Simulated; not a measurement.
# TiNbCN (TiN-NbC rocksalt ordered along 111): electron–phonon coupling and resistivity

The plan: relax TiNbCN (TiN-NbC rocksalt ordered along 111), check its phonons, and, if the lattice is stable, compute its Eliashberg function and ρ(T).

Main program and level: unnamed code; DFT PBEsol, scalar-relativistic, plane waves, PAW.

The structure was built from a prototype and need not be the compound's stable phase.

### 1. The starting structure

It takes space group R3m (No. 160, trigonal). Conventional cell: a = 3.079 Å, b = 3.079 Å, c = 15.086 Å, α = 90.00°, β = 90.00°, γ = 120.00°. Ti has 3 N at 2.18 Å and 3 C at 2.18 Å nearest. Nearest to Nb lie 3 N at 2.18 Å and 3 C at 2.18 Å. Nearest to N lie 3 Nb at 2.18 Å and 3 Ti at 2.18 Å. C has 3 Ti at 2.18 Å and 3 Nb at 2.18 Å nearest. Farther neighbours and most contacts between anions are not listed.

Structure file:

```
Ti Nb N C
1.0
     4.35500    2.17750    2.17750
     2.17750    4.35500    2.17750
     2.17750    2.17750    4.35500
Ti Nb N C
1 1 1 1
Direct
  0.00000 0.00000 0.00000
  0.50000 0.50000 0.50000
  0.25000 0.25000 0.25000
  0.75000 0.75000 0.75000
```

### 2. Relaxation

The structure is brought to rest under this functional.

Contents of input.yaml:

```yaml
crystal:
  lattice:
    - [4.355, 2.1775, 2.1775]
    - [2.1775, 4.355, 2.1775]
    - [2.1775, 2.1775, 4.355]
  atoms:
    - { symbol: Ti, position: [0.0, 0.0, 0.0] }
    - { symbol: Nb, position: [0.5, 0.5, 0.5] }
    - { symbol: "N", position: [0.25, 0.25, 0.25] }
    - { symbol: C, position: [0.75, 0.75, 0.75] }
kpoints:
  mp_grid: { grid: [12, 12, 12] }
hamiltonian:
  xc: pbesol
scf:
  occupations: { method: gaussian, width: 0.1 }
output:
  forces: true
  stress: true
  eigenvalues: true
relax:
  adjacent_minimum: "off"
  f_tol: 0.005
  max_steps: 80
  cell: { stress_tol: 0.05 }
```

The run is started by

```sh
$ dft run input.yaml --threads 4 --pin off --max-ram 16384MiB --backend cpu --events-out ev --progress --plain --runs-dir out
```

Numbers of over 12 decimals in the logs are rounded to 6 here.

What it wrote:

```text
basis.fft_grid_basis auto: the FFT boxes are laid along the combinations [[1, 0, -1], [0, 1, -1], [0, 0, 1]] of the cell's own vectors, 3.079, 3.079 and 5.334 Å long. The dense box has 24×24×36 points. Along the cell's own vectors, as sized, it would have 36×36×36, 2.25 times as many. Of the 6 symmetry operations that the crystal satisfies within crystal.symmetry.tolerance (time reversal apart; of a slab, those that  [...]
Engine: dft, aarch64-unknown-linux-gnu
Pseudopotentials: kind: paw
Pseudopotential: Ti, paw, valence charge 12, recommended cutoff 420 eV (normal), Ti.paw
Pseudopotential: Nb, paw, valence charge 13, recommended cutoff 420 eV (normal), Nb.paw
Pseudopotential: N, paw, valence charge 5, recommended cutoff 420 eV (normal), N.paw
Pseudopotential: C, paw, valence charge 4, recommended cutoff 420 eV (normal), C.paw
Functional definition: PBEsol
  exchange = pbesol_x
  correlation = pbesol_c
Crystal: 4 atoms, lattice volume = 41.299 Å³
Basis set: ecut = 420 eV, 821 PW (Γ), FFT grids on a1−a3, a2−a3, a3, exchange–correlation on 48×48×72 points (8 copies of the dense FFT grid, shifted against one another)
Bands: 21, of which v1, the nominal top of the filled ones, is band 17 counted from 1 (16 counted from 0)
Symmetry: 6 space group operations
Space group: R3m (ITA 160), of the structure as read, at distance tolerance 3.5e-5 Å
k-points: 189 of 1728 (time reversal used)
Non-local potential: Ti, projectors of the file, l = 0: 3, l = 1: 2, l = 2: 3, l = 3: 1
Non-local potential: Nb, projectors of the file, l = 0: 3, l = 1: 2, l = 2: 2, l = 3: 1
Non-local potential: N, projectors of the file, l = 0: 2, l = 1: 2, l = 2: 1
Non-local potential: C, projectors of the file, l = 0: 2, l = 1: 2, l = 2: 1
PAW form: soft (Blöchl's): semilocal exchange-correlation on the pseudo side does not see the compensation charge
PAW frozen core: Ti, regenerated for the run's functional, and the local potential with it (the file was generated under x = pbe(κ = 0.804, μ = 0.219515), c = pbe(β = 0.066725))
PAW frozen core: Nb, regenerated for the run's functional, and the local potential with it (the file was generated under x = pbe(κ = 0.804, μ = 0.219515), c = pbe(β = 0.066725))
PAW frozen core: N, regenerated for the run's functional, and the local potential with it (the file was generated under x = pbe(κ = 0.804, μ = 0.219515), c = pbe(β = 0.066725))
PAW frozen core: C, regenerated for the run's functional, and the local potential with it (the file was generated under x = pbe(κ = 0.804, μ = 0.219515), c = pbe(β = 0.066725))
PAW one-centre angular grid: Ti, 590 points (default); XC on 64 Gauss nodes
PAW one-centre angular grid: Nb, 590 points (default); XC on 64 Gauss nodes
PAW one-centre angular grid: N, 110 points (default); XC on 64 Gauss nodes
PAW one-centre angular grid: C, 110 points (default); XC on 64 Gauss nodes
Initial density: superposition of atomic densities (neutral atoms: chi_scale 0, normalization atom), corrected by the library's trained network
Initial wavefunctions: pseudopotential atomic-orbital guess
Functional: x = pbesol(κ = 0.804, μ = 0.123457), c = pbesol(β = 0.046)
SCF iter   1: F=—  HF=-7599.258017 eV  |F-HF|=—  |Δ(HF+E_count)|=         —  Δρ=1.26e-2  dr2=7.55e-2  ethr=1.77e-3  ⟨swp⟩=5.0  Hψ=17244  notcnv=0
preconditioner: auto → Kerker (q_TF=auto, 2.641 Å⁻¹)  [metal: Δε(μ)=0.008 eV  Ē_g=7.840 eV  σ=0.100 eV  W_gap=0.04  n_scr=16 (ndim 8)  ℏωp=24.5 eV  f_vac=0.000  D(μ)=1.20/eV (n_scr^D=2)]
SCF iter   2: F=—  HF=-7599.243244 eV  |F-HF|=—  |Δ(HF+E_count)|=   1.48e-2  Δρ=4.55e-3  dr2=1.15e-2  ethr=2.22e-4  ⟨swp⟩=1.2  Hψ=5533  notcnv=0  defer=2
SCF iter   3: F=—  HF=-7599.240741 eV  |F-HF|=—  |Δ(HF+E_count)|=   2.50e-3  Δρ=1.11e-3  dr2=9.12e-4  ethr=3.39e-5  ⟨swp⟩=2.0  Hψ=5566  notcnv=0  defer=2
SCF iter   4: F=—  HF=-7599.240514 eV  |F-HF|=—  |Δ(HF+E_count)|=   2.28e-4  Δρ=2.35e-4  dr2=4.84e-5  ethr=2.68e-6  ⟨swp⟩=2.0  Hψ=5190  notcnv=0  defer=2
SCF iter   5: F=—  HF=-7599.240493 eV  |F-HF|=—  |Δ(HF+E_count)|=   2.11e-5  Δρ=7.14e-5  dr2=3.10e-6  ethr=1.42e-7  ⟨swp⟩=2.0  Hψ=5372  notcnv=0  defer=2
SCF iter   6: F=—  HF=-7599.240492 eV  |F-HF|=—  |Δ(HF+E_count)|=   6.83e-7  Δρ=2.04e-5  dr2=2.80e-7  ethr=9.12e-9  ⟨swp⟩=2.0  Hψ=5599  notcnv=0  defer=2
SCF iter   7: F=-7599.240492 eV  HF=-7599.240492 eV  |F-HF|=7.34e-9  |Δ(HF+E_count)|=   3.82e-8  Δρ=5.22e-6  dr2=1.37e-8  ethr=2.94e-10  ⟨swp⟩=5.1  Hψ=15748  notcnv=0
SCF 1 converged in 7 iterations: F = -7599.240492 eV  dr2 = 1.37e-8
  greatest PAW one-centre occupation: 0.999 electrons in one spin orbital (limit 2), on the Ti atom at site 0 (counted from 0), in its partial waves of l = 0
relax step   1: F+E_penalty+E_count = -7599.24049188 eV  Δ(F+E_penalty+E_count) = +0.000e0 eV  max|allowed force component| = 5.133e-1 eV/Å  Δτ_max = 0.0000 Å  P = -2.561 GPa  Ω = 41.299 Å³  (7 SCF iters, dr2 threshold 1.00e-7 eV, accepted)
Crystal: 4 atoms, lattice volume = 40.902 Å³
Basis set: ecut = 420 eV, 815 PW (Γ), FFT grids on a1−a3, a2−a3, a3, exchange–correlation on 48×48×72 points (8 copies of the dense FFT grid, shifted against one another)
Initial density: handed on by an earlier stage of this run
Initial wavefunctions: those handed on with the density
iter 1 solved again at ethr=1.88e-4 eV; its pass at ethr=3.10e-3 eV (dr2=6.40e-2 eV) is discarded
SCF iter   1: F=—  HF=-7599.321677 eV  |F-HF|=—  |Δ(HF+E_count)|=         —  Δρ=8.74e-3  dr2=6.34e-2  ethr=1.88e-4  ⟨swp⟩=1.0  Hψ=22944  notcnv=0
preconditioner: auto → Kerker (q_TF=auto, 2.646 Å⁻¹)  [metal: Δε(μ)=0.015 eV  Ē_g=7.927 eV  σ=0.100 eV  W_gap=0.09  n_scr=16 (ndim 8)  ℏωp=24.6 eV  f_vac=0.000  D(μ)=1.05/eV (n_scr^D=2)]
SCF iter   2: F=—  HF=-7599.312719 eV  |F-HF|=—  |Δ(HF+E_count)|=   8.96e-3  Δρ=3.95e-3  dr2=1.68e-2  ethr=1.86e-4  ⟨swp⟩=1.9  Hψ=4228  notcnv=0
SCF iter   3: F=—  HF=-7599.309275 eV  |F-HF|=—  |Δ(HF+E_count)|=   3.44e-3  Δρ=1.04e-3  dr2=1.58e-3  ethr=4.93e-5  ⟨swp⟩=2.0  Hψ=4797  notcnv=0
SCF iter   4: F=—  HF=-7599.308831 eV  |F-HF|=—  |Δ(HF+E_count)|=   4.44e-4  Δρ=2.86e-4  dr2=4.86e-5  ethr=4.66e-6  ⟨swp⟩=2.1  Hψ=5351  notcnv=0
SCF iter   5: F=—  HF=-7599.308809 eV  |F-HF|=—  |Δ(HF+E_count)|=   2.22e-5  Δρ=7.52e-5  dr2=4.27e-6  ethr=1.43e-7  ⟨swp⟩=2.0  Hψ=5640  notcnv=0
SCF iter   6: F=-7599.308808 eV  HF=-7599.308808 eV  |F-HF|=5.73e-8  |Δ(HF+E_count)|=   7.29e-7  Δρ=1.39e-5  dr2=9.84e-8  ethr=1.18e-9  ⟨swp⟩=6.1  Hψ=18137  notcnv=0
SCF 2 converged in 6 iterations: F = -7599.308808 eV  dr2 = 9.84e-8
relax step   2: F+E_penalty+E_count = -7599.30880791 eV  Δ(F+E_penalty+E_count) = -6.832e-2 eV  max|allowed force component| = 1.470e-1 eV/Å  Δτ_max = 0.0367 Å  P = -0.433 GPa  Ω = 40.902 Å³  energy of the carried Pulay correction = +8.981e-4 eV  (6 SCF iters, dr2 threshold 4.00e-7 eV, accepted)
Crystal: 4 atoms, lattice volume = 40.752 Å³
Basis set: ecut = 420 eV, 791 PW (Γ), FFT grids on a1−a3, a2−a3, a3, exchange–correlation on 48×48×72 points (8 copies of the dense FFT grid, shifted against one another)
iter 1 solved again at ethr=3.15e-5 eV; its pass at ethr=3.10e-3 eV (dr2=1.07e-2 eV) is discarded
SCF iter   1: F=—  HF=-7599.312957 eV  |F-HF|=—  |Δ(HF+E_count)|=         —  Δρ=4.12e-3  dr2=1.12e-2  ethr=3.15e-5  ⟨swp⟩=1.2  Hψ=24251  notcnv=0
preconditioner: auto → Kerker (q_TF=auto, 2.647 Å⁻¹)  [metal: Δε(μ)=0.024 eV  Ē_g=7.938 eV  σ=0.100 eV  W_gap=0.13  n_scr=16 (ndim 8)  ℏωp=24.7 eV  f_vac=0.000  D(μ)=1.19/eV (n_scr^D=2)]
SCF iter   2: F=—  HF=-7599.311549 eV  |F-HF|=—  |Δ(HF+E_count)|=   1.41e-3  Δρ=1.86e-3  dr2=2.53e-3  ethr=3.15e-5  ⟨swp⟩=1.7  Hψ=4175  notcnv=0
SCF iter   3: F=—  HF=-7599.311068 eV  |F-HF|=—  |Δ(HF+E_count)|=   4.81e-4  Δρ=3.86e-4  dr2=1.85e-4  ethr=7.43e-6  ⟨swp⟩=2.0  Hψ=4547  notcnv=0
SCF iter   4: F=—  HF=-7599.311017 eV  |F-HF|=—  |Δ(HF+E_count)|=   5.11e-5  Δρ=1.41e-4  dr2=1.42e-5  ethr=5.45e-7  ⟨swp⟩=2.0  Hψ=5016  notcnv=0
SCF iter   5: F=—  HF=-7599.311012 eV  |F-HF|=—  |Δ(HF+E_count)|=   4.58e-6  Δρ=3.01e-5  dr2=7.67e-7  ethr=4.18e-8  ⟨swp⟩=2.0  Hψ=5403  notcnv=0
SCF iter   6: F=-7599.311012 eV  HF=-7599.311012 eV  |F-HF|=2.18e-8  |Δ(HF+E_count)|=   1.55e-7  Δρ=8.70e-6  dr2=2.92e-8  ethr=1.18e-9  ⟨swp⟩=5.0  Hψ=16708  notcnv=0
SCF 3 converged in 6 iterations: F = -7599.311012 eV  dr2 = 2.92e-8
relax step   3: F+E_penalty+E_count = -7599.31101220 eV  Δ(F+E_penalty+E_count) = -2.204e-3 eV  max|allowed force component| = 6.176e-2 eV/Å  Δτ_max = 0.0155 Å  P = +0.628 GPa  Ω = 40.752 Å³  energy of the carried Pulay correction = +1.239e-3 eV  (6 SCF iters, dr2 threshold 4.00e-7 eV, accepted)
[...]
relax step   4: F+E_penalty+E_count = -7599.31465898 eV  Δ(F+E_penalty+E_count) = -3.647e-3 eV  max|allowed force component| = 2.176e-2 eV/Å  Δτ_max = 0.0034 Å  P = +0.019 GPa  Ω = 40.829 Å³  energy of the carried Pulay correction = +1.065e-3 eV  (6 SCF iters, dr2 threshold 4.00e-7 eV, accepted)
[...]
relax step   5: F+E_penalty+E_count = -7599.31471718 eV  Δ(F+E_penalty+E_count) = -5.820e-5 eV  max|allowed force component| = 6.911e-3 eV/Å  Δτ_max = 0.0014 Å  P = -0.037 GPa  Ω = 40.835 Å³  energy of the carried Pulay correction = +1.049e-3 eV  (6 SCF iters, dr2 threshold 2.96e-8 eV, accepted)
[...]
relax step   6: F+E_penalty+E_count = -7599.31472897 eV  Δ(F+E_penalty+E_count) = -1.178e-5 eV  max|allowed force component| = 2.842e-3 eV/Å  Δτ_max = 0.0010 Å  P = +0.005 GPa  Ω = 40.833 Å³  energy of the carried Pulay correction = +1.054e-3 eV  (6 SCF iters, dr2 threshold 2.99e-9 eV, accepted)
Initial wavefunctions: pseudopotential atomic-orbital guess (no wavefunctions were taken with the density)
iter 1 solved again at ethr=1.23e-8 eV; its pass at ethr=3.10e-3 eV (dr2=4.18e-6 eV) is discarded
SCF iter   1: F=—  HF=-7599.313750 eV  |F-HF|=—  |Δ(HF+E_count)|=         —  Δρ=5.59e-5  dr2=2.22e-7  ethr=1.23e-8  ⟨swp⟩=3.2  Hψ=29252  notcnv=0
SCF iter   2: F=—  HF=-7599.313747 eV  |F-HF|=—  |Δ(HF+E_count)|=   3.39e-6  Δρ=2.86e-5  dr2=4.14e-8  ethr=6.53e-10  ⟨swp⟩=2.0  Hψ=5316  notcnv=0
SCF iter   3: F=—  HF=-7599.313747 eV  |F-HF|=—  |Δ(HF+E_count)|=   6.17e-8  Δρ=4.67e-6  dr2=1.43e-9  ethr=1.22e-10  ⟨swp⟩=2.0  Hψ=5358  notcnv=0
iter 4 did not close the SCF: its close was put off for the readings that it lacked (scf_convergence_deferred on its scf_iter line)
SCF iter   4: F=-7599.313747 eV  HF=-7599.313747 eV  |F-HF|=9.09e-13  |Δ(HF+E_count)|=   1.59e-9  Δρ=1.78e-7  dr2=5.53e-12  ethr=4.21e-12  ⟨swp⟩=2.0  Hψ=5219  notcnv=0
iter 5 did not close the SCF: its close was put off for the readings that it lacked (scf_convergence_deferred on its scf_iter line)
SCF iter   5: F=-7599.313747 eV  HF=-7599.313747 eV  |F-HF|=3.64e-12  |Δ(HF+E_count)|=  1.82e-12  Δρ=4.33e-8  dr2=7.63e-13  ethr=1.00e-12  ⟨swp⟩=1.0  Hψ=3969  notcnv=0
iter 6 did not close the SCF: its close was put off for the readings that it lacked (scf_convergence_deferred on its scf_iter line)
SCF iter   6: F=-7599.313747 eV  HF=-7599.313747 eV  |F-HF|=9.09e-13  |Δ(HF+E_count)|=  1.82e-12  Δρ=1.34e-8  dr2=8.08e-14  ethr=1.00e-12  ⟨swp⟩=1.0  Hψ=3969  notcnv=0
iter 7 did not close the SCF: its close was put off for the readings that it lacked (scf_convergence_deferred on its scf_iter line)
SCF iter   7: F=-7599.313747 eV  HF=-7599.313747 eV  |F-HF|=1.82e-12  |Δ(HF+E_count)|=    0.00e0  Δρ=3.38e-9  dr2=7.63e-15  ethr=1.00e-12  ⟨swp⟩=1.0  Hψ=3969  notcnv=0
SCF iter   8: F=-7599.313747 eV  HF=-7599.313747 eV  |F-HF|=0.00e0  |Δ(HF+E_count)|=    0.00e0  Δρ=1.26e-9  dr2=1.11e-15  ethr=1.00e-12  ⟨swp⟩=1.7  Hψ=8930  notcnv=0
SCF 7 converged in 8 iterations: F = -7599.313747 eV  dr2 = 1.11e-15
relax step   7: F+E_penalty+E_count = -7599.31374716 eV  Δ(F+E_penalty+E_count) = +9.818e-4 eV  max|allowed force component| = 2.901e-3 eV/Å  Δτ_max = 0.0000 Å  P = -0.032 GPa  Ω = 40.833 Å³  stress off target by 4.14e-2 GPa  SCF on the basis re-selected at this cell (its energy is not comparable with the rows above)  (8 SCF iters)
basis re-selected at this cell: Δ(F+E_penalty+E_count) = +9.818e-4 eV, ΔP = -0.038 GPa vs the last step (what re-selecting the basis moved, of the pressure what is left beyond the Pulay correction that the steps carried, after the strain that the cell walked since its last selection, with what the two solves' SCF thresholds leave and, on support functions, any second-order correction that the steps lacked; it is no m [...]
SCF converged after 8 iterations
Free energy (F): -7599.313747 eV
Harris-Foulkes:  -7599.313747 eV  (|F-HF|=0.00e0)
Internal energy: -7599.308143 eV  (E = F + TS)
E sigma→0 (E₀):  -7599.310945 eV
Entropy (-TS):   -0.005604 eV (-1.401 meV/atom)
Fermi energy:    18.085837 eV
--- Per-component energies (eV) ---
  E_band       = -115.480102
  E_kinetic    = 892.267334
  E_local      = -1477.592038  (includes V_loc(G=0)·N_el)
  E_nonlocal   = 198.407751
  E_hartree    = 524.490847
  E_xc         = -382.882964
  E_vxc        = -475.350645  (∫ρ·V_xc dr)
  E_paw        = -4255.932037  (= ΣΔE_a)
  E_vpaw       = -302.194413  (= ΣTr[D̂ρ^β])
  E_aug_tail   = 0.000213  (compensation charges beyond the density's cutoff)
  E_ewald      = -3098.444542
  E_core_change = 0.377293  (= ΣΔE_core)
  E_smearing   = -0.005604  (= −TS)
  E_closure    = -0.000000  (closes the sum)
  Σ components = -7599.313747   (vs F -7599.313747, Δ=0.00e0)
--- Forces (eV/Å), atoms counted from 1 ---
  atom   1  Ti    -0.00290079    -0.00290079    -0.00290079
  atom   2  Nb     0.00228986     0.00228986     0.00228986
  atom   3  N      0.00153742     0.00153742     0.00153742
  atom   4  C     -0.00092650    -0.00092650    -0.00092650
  max |Σ_I F_I| component: 1.68e-8 eV/Å
--- Stress (GPa, compression-positive) ---
       -0.032127       0.009299       0.009299
        0.009299      -0.032127       0.009299
        0.009299       0.009299      -0.032127
  P = ⅓ Tr σ = -0.0321 GPa (-0.321 kbar)
--- Band table (eV; the first three rows and the last of 189) ---
  k-point 0: bands = [... 13 lower, 16.8112, 16.9805, 16.9805, 17.2188, 17.2292, 17.2292, 18.7119, 18.7119]
  k-point 1: bands = [... 13 lower, 15.8529, 16.2229, 16.3379, 17.1528, 17.7980, 17.8996, 19.0187, 19.6275]
  k-point 2: bands = [... 13 lower, 14.4178, 15.4052, 15.6708, 17.0722, 18.3886, 18.6601, 19.6438, 19.6593]
  k-point 188: bands = [... 13 lower, 13.5341, 14.6437, 14.6437, 18.2722, 18.2722, 18.7145, 18.8633, 18.8633]
--- Relaxed structure (6 steps of the walk, 6 accepted, 1 SCFs on fresh bases) ---
  F+E_penalty+E_count = -7599.31374716 eV   max|allowed force component| = 2.901e-3 eV/Å   (the final SCF, on the basis selected at the relaxed cell)
  cell:  # Å, volume = 40.8331 Å³
    - [4.345315, 2.179382, 2.179382]
    - [2.179382, 4.345315, 2.179382]
    - [2.179382, 2.179382, 4.345315]
  atoms:
    - { symbol: Ti, position: [0.00252295, 0.00252295, 0.00252295] }
    - { symbol: Nb, position: [0.497907, 0.497907, 0.497907] }
    - { symbol: N, position: [0.252844, 0.252844, 0.252844] }
    - { symbol: C, position: [0.746726, 0.746726, 0.746726] }
```

Elapsed: 31 s, on 4 threads of Arm Neoverse V1, shared host; peak memory 0.51 GiB; 2 min of CPU time.

The steps of the relaxation:

```csv
step,energy less that of the first step (eV),largest force component (eV/Å),pressure (GPa),volume (Å³)
1,0.0000,0.5133,-2.56,41.30
2,-0.0683,0.1470,-0.43,40.90
3,-0.0705,0.0618,0.63,40.75
4,-0.0742,0.0218,0.02,40.83
5,-0.0742,0.0069,-0.04,40.84
6,-0.0742,0.0028,0.01,40.83
7*,-0.0733,0.0029,-0.03,40.83
```

Relaxation steps marked * repeat the geometry before them on a plane-wave basis chosen anew for their cell, so energy and pressure can jump there.

The run keeps the 6 symmetry operations that it works with, so distortions that break them were not tested.

```csv
"conventional cell, symmetrised",before,after,change
a (Å),3.079,3.063,-0.5 %
b (Å),3.079,3.063,-0.5 %
c (Å),15.086,15.076,-0.1 %
volume (Å³/atom),10.32,10.21,-1.1 %
```

The atoms that moved most (Å, as changes of fractional coordinates times the final cell):

| atom | dx | dy | dz | length |
| --- | --- | --- | --- | --- |
| C4 | -0.028 | -0.028 | -0.028 | 0.049 |
| N3 | 0.025 | 0.025 | 0.025 | 0.043 |
| Ti1 | 0.022 | 0.022 | 0.022 | 0.038 |
| Nb2 | -0.018 | -0.018 | -0.018 | 0.032 |

The relaxed structure:

```
Ti Nb N C
1.0
     4.34532    2.17938    2.17938
     2.17938    4.34532    2.17938
     2.17938    2.17938    4.34532
Ti Nb N C
1 1 1 1
Direct
  0.00252 0.00252 0.00252
  0.49791 0.49791 0.49791
  0.25284 0.25284 0.25284
  0.74673 0.74673 0.74673
```

Numbers from this step:

```yaml
pressure: -0.03213 GPa
volume_per_atom: 10.21 Å³
metallic_on_mesh: yes
gap_on_the_k_mesh: 0 eV
```

The largest force is now 0.0029 eV/Å and the largest stress component 0.032 GPa.

### 3. Tight relaxation

Phonons are second derivatives about the minimum, so the remaining forces must be small: the thresholds are tightened.

Contents of input.yaml:

```yaml
crystal:
  lattice:
    - [4.3453150655, 2.1793820546, 2.1793820546]
    - [2.1793820546, 4.3453150655, 2.1793820546]
    - [2.1793820546, 2.1793820546, 4.3453150655]
  atoms:
    - { symbol: Ti, position: [0.0025229516, 0.0025229516, 0.0025229516] }
    - { symbol: Nb, position: [0.4979071028, 0.4979071028, 0.4979071028] }
    - { symbol: "N", position: [0.2528441613, 0.2528441613, 0.2528441613] }
    - { symbol: C, position: [0.7467257843, 0.7467257843, 0.7467257843] }
kpoints:
  mp_grid: { grid: [12, 12, 12] }
hamiltonian:
  xc: pbesol
scf:
  occupations: { method: methfessel_paxton, width: 0.2 }
output:
  forces: true
  stress: true
  eigenvalues: true
relax:
  adjacent_minimum: "off"
  f_tol: 0.001
  max_steps: 60
  cell: { stress_tol: 0.01 }
```

What it wrote:

```text
[the first part of the log is left out]
  E_aug_tail   = 0.000213  (compensation charges beyond the density's cutoff)
  E_ewald      = -3098.618600
  E_core_change = 0.377293  (= ΣΔE_core)
  E_smearing   = 0.002016  (= −TS)
  E_closure    = -0.000000  (closes the sum)
  Σ components = -7599.309888   (vs F -7599.309888, Δ=0.00e0)
--- Forces (eV/Å), atoms counted from 1 ---
  atom   1  Ti    -0.00011874    -0.00011874    -0.00011874
  atom   2  Nb     0.00009739     0.00009739     0.00009739
[...]
P = ⅓ Tr σ = -0.0018 GPa (-0.018 kbar)
--- Band table (eV; the first three rows and the last of 189) ---
[...]
--- Relaxed structure (3 steps of the walk, 3 accepted, 1 SCFs on fresh bases) ---
[...]
cell:  # Å, volume = 40.8263 Å³
    - [4.345323, 2.179636, 2.179636]
    - [2.179636, 4.345323, 2.179636]
    - [2.179636, 2.179636, 4.345323]
  atoms:
    - { symbol: Ti, position: [0.00252022, 0.00252022, 0.00252022] }
    - { symbol: Nb, position: [0.497910, 0.497910, 0.497910] }
    - { symbol: N, position: [0.252852, 0.252852, 0.252852] }
    - { symbol: C, position: [0.746718, 0.746718, 0.746718] }
```

The job ended after 17 s (4 threads; peak memory 0.52 GiB).

Little changed from the start: no atom moved by 0.005 Å and no cell edge by 0.1 %.

Numbers from this step:

| Quantity | Value |
| --- | --- |
| pressure | -0.001848 GPa |

The largest force is now 7.1e-4 eV/Å and the largest stress component 0.0019 GPa, small enough for phonons.

(Part 1 of 4 ends here.)

[Logs are printed without paths, hosts, clocks, repeated set-up lines and the standing remarks that a program may print on its own settings, such as how far it seeks lower states.]

[Hosts, paths, dates, database ids (printed as entryN), source tags and the programs' standing remarks are cut or masked in the printed files.]
